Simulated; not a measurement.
Computed results, one entry a study.

**SbP (model cell, started as NiAs type): phonons and vibrational spectra**

The structure is hexagonal, space group P6_3/mmc (No. 194). The conventional cell has a = 3.810 Å, b = 3.810 Å, c = 7.138 Å, α = 90.00°, β = 90.00°, γ = 120.00°. Nearest to Sb lie 6 P at 2.83 Å. Nearest to P lie 6 Sb at 2.83 Å. Farther neighbours are not listed.

```yaml
method: DFT r2SCAN, scalar-relativistic, plane waves, PAW
program: unnamed code
settings_of_one_run: cutoff 500 eV, 12×12×6 k-mesh, 2×2×1 q-mesh, Methfessel-Paxton occupations, smearing width 0.2 eV
cost: 5 runs, 27 min in all on 4 threads of Arm Neoverse V1, shared host (the runs of this entry)
notes: The structure was built from a prototype and need not be the compound’s stable phase. The program’s warnings: vibrations at or below zero. The q mesh is too sparse to interpolate, so only the solved wavevectors are given. With no gap, or one that is small against the smearing, the frequencies hang on the k mesh and the smearing, most of all near Kohn anomalies. Spin-orbit coupling is left out, which can matter for the heavy elements here. The starting cell was built on a prototype and not taken from a measurement, so the phase need not exist. These are harmonic frequencies at zero temperature: anharmonic shifts, linewidths and thermal expansion are left out.
space_group_after_relaxation_within_0p01_a: P6_3/mmc
volume_per_atom: 22.4 Å³
electronic_character: no gap on this mesh
highest_optical_mode_at_the_zone_centre_no_lo_to_term: 217 cm⁻¹
lowest_optical_zone_centre_mode: -215 cm⁻¹
lowest_mode_on_the_q_mesh_acoustic_modes_at_gamma_apart: -215 cm⁻¹
imaginary_modes_on_the_2x2x1_q_mesh: yes
```

Modes are clearly imaginary (beyond 10i cm⁻¹) at 2 of the 2 irreducible wavevectors, most at Γ (215.0i cm⁻¹), so this structure is not a minimum of the energy. The optical modes at Γ span -215 to 217 cm⁻¹ (negative means imaginary).

[Logs are printed without paths, hosts, clocks, repeated set-up lines and the standing remarks that a program may print on its own settings, such as how far it seeks lower states.]

[Hosts, paths, dates, database ids (printed as entryN), source tags and the programs' standing remarks are cut or masked in the printed files.]
